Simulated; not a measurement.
## Fluorite-type ZrO2, displaced supercell (96 atoms): from LDA to hybrid functionals

What does exact exchange change in fluorite-type ZrO2, displaced supercell (96 atoms)?

Main program and level: unnamed code; Kohn-Sham DFT, PBE, PAW (set soft_2), plane waves.

## 1. The structure

The cell holds 96 atoms: 32 Zr and 64 O. Cell: a = 10.140 Å, b = 10.140 Å, c = 10.140 Å, α = 90.0°, β = 90.0°, γ = 90.0°. It derives from ZrO2 (fluorite-type), repeated 2×2×2. Fluorite-type ZrO2 (a = 5.07 Å), 2 x 2 x 2 conventional cells; every coordinate displaced by a Gaussian of 0.09 Å.

What the set-up can't give: The Brillouin zone is sampled at Γ only, in a cell whose shortest periodic width is 10 Å.

## 2. Plane-wave single point

This run is the reference for what follows, at a cutoff of 420 eV.

Contents of input.yaml:

```yaml
crystal:
  lattice:
    - [10.14, 0.0, 0.0]
    - [0.0, 10.14, 0.0]
    - [0.0, 0.0, 10.14]
  atoms:
    - { symbol: Zr, position: [0.00059, 0.01395, 0.99589] }
    - { symbol: O, position: [0.11737, 0.11526, 0.12058] }
    - { symbol: O, position: [0.37827, 0.36956, 0.36698] }
    - { symbol: Zr, position: [0.02686, 0.24258, 0.24635] }
    - { symbol: O, position: [0.13801, 0.37394, 0.36507] }
    - { symbol: O, position: [0.38019, 0.12337, 0.13419] }
    - { symbol: Zr, position: [0.25361, 0.99122, 0.26076] }
    - { symbol: O, position: [0.37991, 0.13854, 0.3686] }
    - { symbol: O, position: [0.12199, 0.38044, 0.11884] }
    - { symbol: Zr, position: [0.24379, 0.24771, 0.99158] }
    - { symbol: O, position: [0.38138, 0.36922, 0.13493] }
    - { symbol: O, position: [0.11426, 0.11781, 0.37172] }
    - { symbol: Zr, position: [0.00988, 0.00687, 0.5077] }
    - { symbol: O, position: [0.11869, 0.1268, 0.63302] }
    - { symbol: O, position: [0.36417, 0.35828, 0.87164] }
    - { symbol: Zr, position: [0.99058, 0.24106, 0.74115] }
    - { symbol: O, position: [0.13089, 0.37823, 0.86558] }
    - { symbol: O, position: [0.37884, 0.12023, 0.60801] }
    - { symbol: Zr, position: [0.25532, 0.98746, 0.74612] }
    - { symbol: O, position: [0.35047, 0.12629, 0.86297] }
    - { symbol: O, position: [0.1324, 0.37438, 0.61792] }
    - { symbol: Zr, position: [0.25582, 0.26288, 0.48474] }
    - { symbol: O, position: [0.36758, 0.38719, 0.62255] }
    - { symbol: O, position: [0.10909, 0.11573, 0.86756] }
    - { symbol: Zr, position: [0.00379, 0.49818, 0.00805] }
    - { symbol: O, position: [0.12349, 0.59089, 0.12067] }
    - { symbol: O, position: [0.36456, 0.87482, 0.37159] }
    - { symbol: Zr, position: [0.00305, 0.74683, 0.24302] }
    - { symbol: O, position: [0.11131, 0.88508, 0.38157] }
    - { symbol: O, position: [0.39165, 0.62494, 0.11681] }
    - { symbol: Zr, position: [0.25429, 0.50377, 0.24324] }
    - { symbol: O, position: [0.38208, 0.6157, 0.36259] }
    - { symbol: O, position: [0.12713, 0.86492, 0.13754] }
    - { symbol: Zr, position: [0.24326, 0.75695, 0.01293] }
    - { symbol: O, position: [0.35838, 0.87829, 0.12438] }
    - { symbol: O, position: [0.12355, 0.62185, 0.37736] }
    - { symbol: Zr, position: [0.99885, 0.50165, 0.50396] }
    - { symbol: O, position: [0.12674, 0.61266, 0.6132] }
    - { symbol: O, position: [0.35502, 0.88526, 0.88495] }
    - { symbol: Zr, position: [0.0056, 0.75927, 0.74474] }
    - { symbol: O, position: [0.11438, 0.88059, 0.86643] }
    - { symbol: O, position: [0.35676, 0.63302, 0.60922] }
    - { symbol: Zr, position: [0.24689, 0.49681, 0.75063] }
    - { symbol: O, position: [0.36731, 0.62195, 0.87814] }
    - { symbol: O, position: [0.12535, 0.88647, 0.62495] }
    - { symbol: Zr, position: [0.24889, 0.74137, 0.50254] }
    - { symbol: O, position: [0.38034, 0.86351, 0.64482] }
    - { symbol: O, position: [0.12362, 0.62636, 0.88316] }
    - { symbol: Zr, position: [0.52014, 0.00996, 0.01344] }
    - { symbol: O, position: [0.62416, 0.12731, 0.11566] }
    - { symbol: O, position: [0.86678, 0.37734, 0.38256] }
    - { symbol: Zr, position: [0.48624, 0.2426, 0.24611] }
    - { symbol: O, position: [0.62655, 0.3656, 0.36452] }
    - { symbol: O, position: [0.87972, 0.13398, 0.12344] }
    - { symbol: Zr, position: [0.74706, 0.00547, 0.24257] }
    - { symbol: O, position: [0.87029, 0.11768, 0.37112] }
    - { symbol: O, position: [0.62209, 0.37634, 0.13944] }
    - { symbol: Zr, position: [0.76059, 0.25013, 0.00501] }
    - { symbol: O, position: [0.88216, 0.3655, 0.12367] }
    - { symbol: O, position: [0.62143, 0.12918, 0.38478] }
    - { symbol: Zr, position: [0.51097, 0.00791, 0.49567] }
    - { symbol: O, position: [0.61701, 0.12663, 0.62592] }
    - { symbol: O, position: [0.87004, 0.38379, 0.88362] }
    - { symbol: Zr, position: [0.49785, 0.24885, 0.72954] }
    - { symbol: O, position: [0.62762, 0.37434, 0.87164] }
    - { symbol: O, position: [0.86953, 0.11041, 0.62934] }
    - { symbol: Zr, position: [0.74132, 0.99864, 0.76568] }
    - { symbol: O, position: [0.90138, 0.13235, 0.87361] }
    - { symbol: O, position: [0.63552, 0.37469, 0.6239] }
    - { symbol: Zr, position: [0.78413, 0.25749, 0.50004] }
    - { symbol: O, position: [0.87871, 0.36817, 0.61708] }
    - { symbol: O, position: [0.64152, 0.12313, 0.88719] }
    - { symbol: Zr, position: [0.49532, 0.49734, 0.98715] }
    - { symbol: O, position: [0.62669, 0.61068, 0.13334] }
    - { symbol: O, position: [0.86876, 0.88436, 0.36136] }
    - { symbol: Zr, position: [0.49924, 0.73622, 0.25057] }
    - { symbol: O, position: [0.60647, 0.85486, 0.3731] }
    - { symbol: O, position: [0.87752, 0.63522, 0.12516] }
    [... 12 atom lines left out ...]
    - { symbol: Zr, position: [0.7509, 0.48468, 0.75272] }
    - { symbol: O, position: [0.86143, 0.62467, 0.89247] }
    - { symbol: O, position: [0.63615, 0.86302, 0.60768] }
    - { symbol: Zr, position: [0.75098, 0.74208, 0.48945] }
    - { symbol: O, position: [0.88057, 0.86903, 0.62233] }
    - { symbol: O, position: [0.62333, 0.63253, 0.87765] }
kpoints:
  mp_grid: { grid: [1, 1, 1] }
hamiltonian:
  xc: pbe
scf:
  occupations: { method: fermi_dirac, width: 0.025 }
output:
  forces: true
  stress: true
  populations: true
  dos:
    method: { smearing: { sigma: 0.08 } }
    de: 0.1
    projected: { site_lists: { O: [O], Zr: [Zr] } }
  eigenvalues: true
  write_density: true
  write_potential: true
  volumetric_format: npy
```

Run with:

```sh
dft run input.yaml --threads 4 --pin off --max-ram 8192MiB --backend cpu --events-out ev --progress --plain --runs-dir out
```

Numbers of over 12 decimals in the logs are rounded to 6 here.

The log of the run:

```text
Engine: dft, aarch64-unknown-linux-gnu
Pseudopotentials: kind: paw
Pseudopotential: Zr, paw, valence charge 12, recommended cutoff 420 eV (normal), Zr.paw
Pseudopotential: O, paw, valence charge 6, recommended cutoff 420 eV (normal), O.paw
Functional definition: PBE
  parameter kappa = 0.804
  parameter beta = 0.066725
  exchange = pbe_x(kappa = kappa, mu = beta*pi^2/3)
  correlation = pbe_c(beta = beta)
Crystal: 96 atoms, lattice volume = 1042.591 Å³
Basis set: ecut = 420 eV, 20341 PW (Γ), exchange–correlation on 144×144×144 points (8 copies of the dense FFT grid, shifted against one another)
Bands: 480, of which v1, the nominal top of the filled ones, is band 384 counted from 1 (383 counted from 0)
Symmetry: 1 space group operations
Space group: P1 (ITA 1), of the structure as read, at distance tolerance 1.0e-4 Å
k-points: 1
Non-local potential: Zr, projectors of the file, l = 0: 3, l = 1: 2, l = 2: 2, l = 3: 2
Non-local potential: O, projectors of the file, l = 0: 2, l = 1: 2, l = 2: 1
PAW form: soft (Blöchl's): semilocal exchange-correlation on the pseudo side does not see the compensation charge
PAW one-centre angular grid: Zr, 590 points (default); XC on 64 Gauss nodes
PAW one-centre angular grid: O, 110 points (default); XC on 64 Gauss nodes
Initial density: superposition of atomic densities (neutral atoms: chi_scale 0, normalization atom), corrected by the library's trained network
Initial wavefunctions: pseudopotential atomic-orbital guess
Functional: x = pbe(κ = 0.804, μ = 0.219515), c = pbe(β = 0.066725)
SCF iter   1: F=—  HF=-170342.911459 eV  |F-HF|=—  |Δ(HF+E_count)|=         —  Δρ=5.22e-3  dr2=3.17e-1  ethr=1.77e-3  ⟨swp⟩=6.0  Hψ=1765  notcnv=0  defer=53
preconditioner: auto → Resta (q_TF=auto, 2.593 Å⁻¹)  ε∞=4.3  [insulator: Δε(μ)=2.749 eV  Ē_g=16.698 eV  σ=0.025 eV  W_gap=1.00  n_scr=304 (ndim 8)  ℏωp=30.5 eV  f_vac=0.021  D(μ)=0.00/eV (n_scr^D=0)  ε∞_Penn≈4.3]
SCF iter   2: F=—  HF=-170342.852016 eV  |F-HF|=—  |Δ(HF+E_count)|=   5.94e-2  Δρ=2.25e-3  dr2=3.35e-2  ethr=4.13e-5  ⟨swp⟩=2.0  Hψ=768  notcnv=0  defer=90
SCF iter   3: F=—  HF=-170342.851145 eV  |F-HF|=—  |Δ(HF+E_count)|=   8.70e-4  Δρ=1.03e-3  dr2=8.49e-3  ethr=4.36e-6  ⟨swp⟩=2.0  Hψ=605  notcnv=0  defer=90
SCF iter   4: F=—  HF=-170342.852807 eV  |F-HF|=—  |Δ(HF+E_count)|=   1.66e-3  Δρ=4.68e-4  dr2=1.97e-3  ethr=1.11e-6  ⟨swp⟩=2.0  Hψ=585  notcnv=0  defer=90
SCF iter   5: F=—  HF=-170342.852985 eV  |F-HF|=—  |Δ(HF+E_count)|=   1.78e-4  Δρ=1.30e-4  dr2=1.79e-4  ethr=2.56e-7  ⟨swp⟩=2.0  Hψ=588  notcnv=0  defer=90
SCF iter   6: F=—  HF=-170342.853091 eV  |F-HF|=—  |Δ(HF+E_count)|=   1.06e-4  Δρ=3.85e-5  dr2=1.61e-5  ethr=2.34e-8  ⟨swp⟩=2.0  Hψ=604  notcnv=0  defer=90
SCF iter   7: F=—  HF=-170342.855722 eV  |F-HF|=—  |Δ(HF+E_count)|=   2.63e-3  Δρ=2.87e-5  dr2=7.62e-6  ethr=2.09e-9  ⟨swp⟩=2.0  Hψ=829  notcnv=0  defer=90
SCF iter   8: F=—  HF=-170342.855723 eV  |F-HF|=—  |Δ(HF+E_count)|=   4.37e-7  Δρ=6.39e-6  dr2=3.34e-7  ethr=9.92e-10  ⟨swp⟩=2.0  Hψ=646  notcnv=0  defer=90
SCF iter   9: F=—  HF=-170342.855723 eV  |F-HF|=—  |Δ(HF+E_count)|=   5.52e-7  Δρ=3.31e-6  dr2=1.00e-7  ethr=1.30e-11  ⟨swp⟩=17.0  Hψ=3613  notcnv=0
SCF iter  10: F=-170342.855723 eV  HF=-170342.855723 eV  |F-HF|=8.67e-9  |Δ(HF+E_count)|=   8.82e-9  Δρ=1.60e-6  dr2=2.27e-8  ethr=1.30e-11  ⟨swp⟩=8.0  Hψ=2506  notcnv=0
SCF 1 converged in 10 iterations: F = -170342.855723 eV  dr2 = 2.27e-8
  greatest PAW one-centre occupation: 0.995 electrons in one spin orbital (limit 2), on the Zr atom at site 69 (counted from 0), in its partial waves of l = 0
SCF converged after 10 iterations
Free energy (F): -170342.855723 eV
Harris-Foulkes:  -170342.855723 eV  (|F-HF|=8.67e-9)
Internal energy: -170342.855723 eV  (E = F + TS)
E sigma→0 (E₀):  -170342.855723 eV
Fermi energy:    14.164334 eV
--- Per-component energies (eV) ---
  E_band       = -1801.751995
  E_kinetic    = 22136.490965
  E_local      = -37204.864235  (includes V_loc(G=0)·N_el)
  E_nonlocal   = 5493.666168
  E_hartree    = 12438.815768
  E_xc         = -10011.537755
  E_vxc        = -12289.764658  (∫ρ·V_xc dr)
  E_paw        = -104617.913660  (= ΣΔE_a)
  E_vpaw       = -4815.065693  (= ΣTr[D̂ρ^β])
  E_aug_tail   = 0.160137  (compensation charges beyond the density's cutoff)
  E_ewald      = -58577.673112
  E_smearing   = -0.000000  (= −TS)
  E_closure    = 0.000000  (closes the sum)
  Σ components = -170342.855723   (vs F -170342.855723, Δ=0.00e0)
--- Forces (eV/Å), atoms counted from 1 ---
  atom   1  Zr    -0.41497599    -2.80285216     0.61039714
  atom   2  O      2.04484243     0.76785562     0.37079023
  atom   3  O     -0.12814458     1.19044255     1.86635959
  atom   4  Zr    -3.47486304     1.26734021    -0.64433173
  atom   5  O     -0.93391438    -0.41608869    -0.47051964
  atom   6  O     -1.42876449    -1.19546896    -2.38411200
  atom   7  Zr    -0.15452199    -0.34709874    -0.52257956
  atom   8  O     -2.40308002    -2.89323394     1.52952841
  atom   9  O      1.45284944    -3.93727652     0.35801282
  atom  10  Zr     0.24337781    -0.58667482    -0.83135956
  atom  11  O     -2.15633529     1.27910851    -2.62213015
  atom  12  O      2.19936007     1.69110658     0.55229545
  atom  13  Zr    -2.21135369    -1.61442560    -0.51181553
  atom  14  O      0.48785724     0.56605937    -1.41292224
[...]
atom  95  O      0.47609953    -0.52238104    -0.31220992
  atom  96  O     -1.43273768    -1.58996863    -0.98270661
  max |Σ_I F_I| component: 2.75e-5 eV/Å
--- Stress (GPa, compression-positive) ---
       15.920659       0.960013       1.704734
        0.960013      15.478039      -0.617772
        1.704734      -0.617772      15.799742
  P = ⅓ Tr σ = 15.7328 GPa (157.328 kbar)
--- Band table (eV) ---
  k-point 0: bands = ["-36.3087", "-36.2938", "-36.0255", "-35.9504", [... 464 levels ...], "18.7887", "18.8301", "18.8496", "18.8842", "18.9535", "18.9794", "18.9979", "19.0156", "19.0872", "19.0929", "19.1163", "19.1524"]
--- Löwdin populations: 96 sites ---
  site symbol       q [e]
     0     Zr     10.5739
     1      O      6.6438
     2      O      6.6346
[...]
95      O      6.6590
  spilling = 0.004426 (of n_electrons = 768.000000)
```

Elapsed: 27 s, on 4 threads of Arm Neoverse V2, shared host; peak memory 1.6 GiB.

In the SCF lines HF is the Harris–Foulkes energy and dr2 the Hartree energy of the density residual, in eV; the loop may stop once dr2 is under the threshold and the program's other checks hold. Hψ counts applications of the Hamiltonian.

Read from the output:

```
free energy                                      : -170342.8557 eV
free energy per atom                             : -1774.4047 eV/atom
SCF cycles                                       : 10
pressure                                         : 15.73 GPa
r.m.s. force component                           : 1.629 eV/Å
longest force                                    : 7.573 eV/Å
Fermi energy                                     : 14.16 eV
gap (highest filled to lowest empty level) : 2.63 eV
spilling of the projection                       : 0.004426
```

The r.m.s. force component of 1.6 eV/Å and the pressure of 16 GPa set the scale for the differences below.

## 3. Functional HSE06

HSE06 mixes in a quarter of exact exchange at short range, which counters self-interaction, at a higher cost.

This step: Kohn-Sham DFT, HSE06, PAW (set soft_2), plane waves.

Changes to input.yaml since step 2:

```diff
@@ -10,3 +10,3 @@
 hamiltonian:
-  xc: pbe
+  xc: hse06
 scf:
@@ -22,4 +22 @@
   eigenvalues: true
-  write_density: true
-  write_potential: true
-  volumetric_format: npy
```

The log of the run:

```text
Warning: output.stress: scf.convergence.dr2_threshold = 1e-7 eV (the SCF's general default) is looser than the 1.6e-9 eV advised for a printed stress (1e-10 eV for each atom of the cell: 96, of which 16 are counted). What an SCF threshold leaves in a stress goes as its square root, and in the free energy as the threshold itself, and one threshold admits the most on a small cell: [...]
Warning: output.stress: scf.exx.energy_threshold = 1e-6 eV is looser than the 1.6e-7 eV advised for a stress under a hybrid functional (1e-8 eV for each atom of the cell: 96, of which 16 are counted). Every SCF of the exchange loop can meet its threshold on dr2 while the loop round them stops early: [...]
exact exchange: scf.exx.singularity resolves to wigner_seitz, which cuts the screened interaction at the faces of the exchange supercell's Wigner-Seitz cell, so that each pair interacts once, at the shortest of its separations (the periodic images that this leaves out come, [...]
[...]
Crystal: 96 atoms, lattice volume = 1042.591 Å³
Basis set: ecut = 420 eV, 20341 PW (Γ), exchange–correlation on 144×144×144 points (8 copies of the dense FFT grid, shifted against one another)
Bands: 480, of which v1, the nominal top of the filled ones, is band 384 counted from 1 (383 counted from 0)
Symmetry: 1 space group operations
[...]
k-points: 1
[...]
SCF iter   1: F=—  HF=-170342.912425 eV  |F-HF|=—  |Δ(HF+E_count)|=         —  Δρ=5.55e-3  dr2=3.58e-1  ethr=1.77e-3  ⟨swp⟩=6.0  Hψ=2128  notcnv=0
[...]
SCF iter   4: F=—  HF=-170342.868715 eV  |F-HF|=—  |Δ(HF+E_count)|=   6.74e-5  Δρ=8.27e-4  dr2=5.72e-3  ethr=2.61e-6  ⟨swp⟩=7.0  Hψ=1178  notcnv=0  defer=3
SCF iter   5: F=-170342.868975 eV  HF=-170342.869109 eV  |F-HF|=1.34e-4  |Δ(HF+E_count)|=   3.94e-4  Δρ=3.22e-4  dr2=6.81e-4  ethr=7.45e-7  ⟨swp⟩=6.0  Hψ=1007  notcnv=0  defer=1
SCF 1 stopped early in 5 iterations: F = -170342.868975 eV  dr2 = 6.81e-4
[...]
Exchange kernel: α = 0.2500, screened, ω = 0.2079 Å⁻¹, Wigner–Seitz truncation, v(0) = 912.4881 eV·Å³, q-mesh 1×1×1, nearest image of the exchange supercell L = 10.14 Å, pair-density grid 50×50×50, without the augmentation charges, whose exchange is taken in its separable form (sized by the pseudopotential files, [...]
Frozen-core exchange: fock
SCF iter   1: F=—  HF=-170414.002172 eV  |F-HF|=—  |Δ(HF+E_count)|=         —  Δρ=1.40e-2  dr2=3.33e0  ethr=8.86e-7  ⟨swp⟩=7.0  Hψ=2429  notcnv=0
[...]
SCF iter   7: F=—  HF=-170413.332003 eV  |F-HF|=—  |Δ(HF+E_count)|=   7.99e-3  Δρ=3.57e-4  dr2=1.50e-3  ethr=6.28e-8  ⟨swp⟩=4.0  Hψ=1499  notcnv=0
SCF iter   8: F=-170413.331502 eV  HF=-170413.331595 eV  |F-HF|=9.38e-5  |Δ(HF+E_count)|=   4.08e-4  Δρ=7.59e-5  dr2=1.12e-4  ethr=6.28e-8  ⟨swp⟩=4.0  Hψ=1221  notcnv=0
SCF 2 stopped early in 8 iterations: F = -170413.331502 eV  dr2 = 1.12e-4
  Residual-converged pass: ⟨swp⟩=4.0  Hψ=1377  notcnv=0  max |occ|·‖R‖ = 4.8e-6 eV (tolerance 6.7e-6 eV)  dr2=1.12e-4  dr2_onsite=3.44e-6  max |Δocc| = 0.0e0
[...]
hybrid outer 1: dexx = +5.290e-1 eV, tail = 5.06e-4 eV
[...]
Frozen-core exchange: fock
SCF iter   1: F=—  HF=-170413.328964 eV  |F-HF|=—  |Δ(HF+E_count)|=         —  Δρ=6.25e-5  dr2=2.73e-5  ethr=3.30e-7  ⟨swp⟩=8.0  Hψ=1292  notcnv=0
[...]
SCF iter   6: F=—  HF=-170413.328974 eV  |F-HF|=—  |Δ(HF+E_count)|=   2.84e-7  Δρ=1.85e-6  dr2=2.07e-8  ethr=4.41e-12 (applied; sched 2.81e-12)  ⟨swp⟩=8.0  Hψ=1494  notcnv=0  defer=4
SCF iter   7: F=-170413.328974 eV  HF=-170413.328974 eV  |F-HF|=1.28e-9  |Δ(HF+E_count)|=   5.18e-9  Δρ=4.91e-7  dr2=3.19e-9  ethr=4.30e-12 (applied; sched 2.65e-12)  ⟨swp⟩=5.0  Hψ=878  notcnv=0
SCF 3 converged in 7 iterations: F = -170413.328974 eV  dr2 = 3.19e-9
[...]
hybrid outer 2: dexx = +1.483e-5 eV, tail = 4.77e-8 eV, Δε = 5.62e-3 eV (about 5.96e-5 eV left of the loop's levels), ΔF = 5.00e-3 eV/Å (tail 3.63e-4)
hybrid SCF converged: 2 outer / 15 inner (+5 warm-up), last move |dexx| = 1.48e-5 eV, tail = 4.77e-8 eV
Stability not checked: this state was not tested for a lower state beside it, because the functional holds exact exchange (a hybrid, or Hartree-Fock), whose exchange loop this test does not read (fock_operator; see scf.lower_state_search)
Free energy (F): -170413.328975 eV
Frozen-core exchange: fock
[...]
Internal energy: -170413.328975 eV  (E = F + TS)
E sigma→0 (E₀):  -170413.328975 eV
Fermi energy:    13.944790 eV
[...]
Σ components = -170413.328975   (vs F -170413.328975, Δ=2.91e-11)
--- Forces (eV/Å), atoms counted from 1 ---
  atom   1  Zr    -0.35460280    -2.79010495     0.48893291
  atom   2  O      2.06742299     0.92337693     0.38421349
  atom   3  O     -0.22834518     1.14607009     2.02519354
  atom   4  Zr    -3.72516809     1.24614134    -0.73870158
[...]
atom  96  O     -1.57679102    -1.64249576    -1.03922702
  max |Σ_I F_I| component: 1.47e-4 eV/Å
--- Stress (GPa, compression-positive) ---
        9.317497       0.953695       1.585619
        0.953695       8.771246      -0.633743
        1.585619      -0.633743       9.124037
  P = ⅓ Tr σ = 9.0709 GPa (90.709 kbar)
--- Band table (eV) ---
[...]
--- Löwdin populations: 96 sites ---
  site symbol       q [e]
     0     Zr     10.4278
     1      O      6.7102
     2      O      6.7011
[...]
95      O      6.7263
  spilling = 0.005016 (of n_electrons = 768.000000)
```

The job ended after 6.2 min (4 threads; peak memory 4.2 GiB).

The program notes that the exchange threshold is loose for the stress and the SCF threshold is loose for the stress.

Forces differ from the reference by 109 meV/Å r.m.s., 6.7 % of their size; the pressure by -6.7 GPa and the gap by +1.4 eV. It took 6.2 min and 20 cycles; the reference's time can't be set against it, since the two runs asked for unlike analyses.

The run gave:

```yaml
free_energy: -170413.3290 eV
free_energy_per_atom: -1775.1388 eV/atom
scf_cycles: 20
pressure: 9.071 GPa
r_m_s_force_component: 1.701 eV/Å
longest_force: 7.892 eV/Å
fermi_energy: 13.94 eV
spacing_of_highest_filled_and_lowest_empty_level: 4.058 eV
spilling_of_the_projection: 0.005016
```

Length of the force by element:

```tsv
element	coordination	atoms	mean length of the force (eV/Å)	spread	least	most
O	all	64	2.53	1.17	0.879	6.43
Zr	all	32	2.93	1.39	0.800	7.89
```

Löwdin charges by element (they lack the spilled electrons, 0.040 e an atom on average):

```tsv
element	coordination	atoms	mean charge (e)	spread	least	most
O	all	64	-0.737	0.0297	-0.810	-0.669
Zr	all	32	1.59	0.0305	1.52	1.65
```

Density of states as counts of states in windows of 1 eV (from the Fermi level), total and the larger projections:

```tsv
from (eV)	to (eV)	total	O p	Zr d
-18	-10	0.0	0.0	0.0
-10	-9	6.0	4.0	1.5
-9	-8	34.8	24.9	8.4
-8	-7	66.9	48.4	15.9
-7	-6	63.2	49.7	9.5
-6	-5	74.8	63.3	7.2
-5	-4	57.0	49.4	5.3
-4	-3	51.4	46.9	3.1
-3	-2	29.7	27.9	1.1
-2	-1	0.2	0.2	0.0
-1	1	0.0	0.0	0.0
1	2	1.8	0.2	1.4
2	3	38.0	3.2	33.6
3	4	59.4	5.4	52.1
4	5	45.3	5.0	36.0
```

The curve was stored every 0.10 eV, coarse against its broadening of 0.08 eV, so these counts are rough.

Between -26 and -18 eV lie 128 more states.

The stored curve holds about 512 of the 768 electrons; the rest, give or take the few that broadening carries across the Fermi level, lie in deeper levels below its range.

The levels nearest the highest filled one (over half full), pooled over k-points and spins:

```tsv
level less the highest filled one (eV)	occupation
-0.441	2
-0.378	2
-0.297	2
-0.210	2
-0.0569	2
0	2
4.06	0
4.12	0
4.22	0
4.34	0
4.37	0
4.45	0
```

(Part 1 of 3 ends here.)

[Logs are printed without paths, hosts, clocks, repeated set-up lines and the standing remarks that a program may print on its own settings, such as how far it seeks lower states.]

[Hosts, paths, dates, database ids (printed as entryN), source tags and the programs' standing remarks are cut or masked in the printed files.]
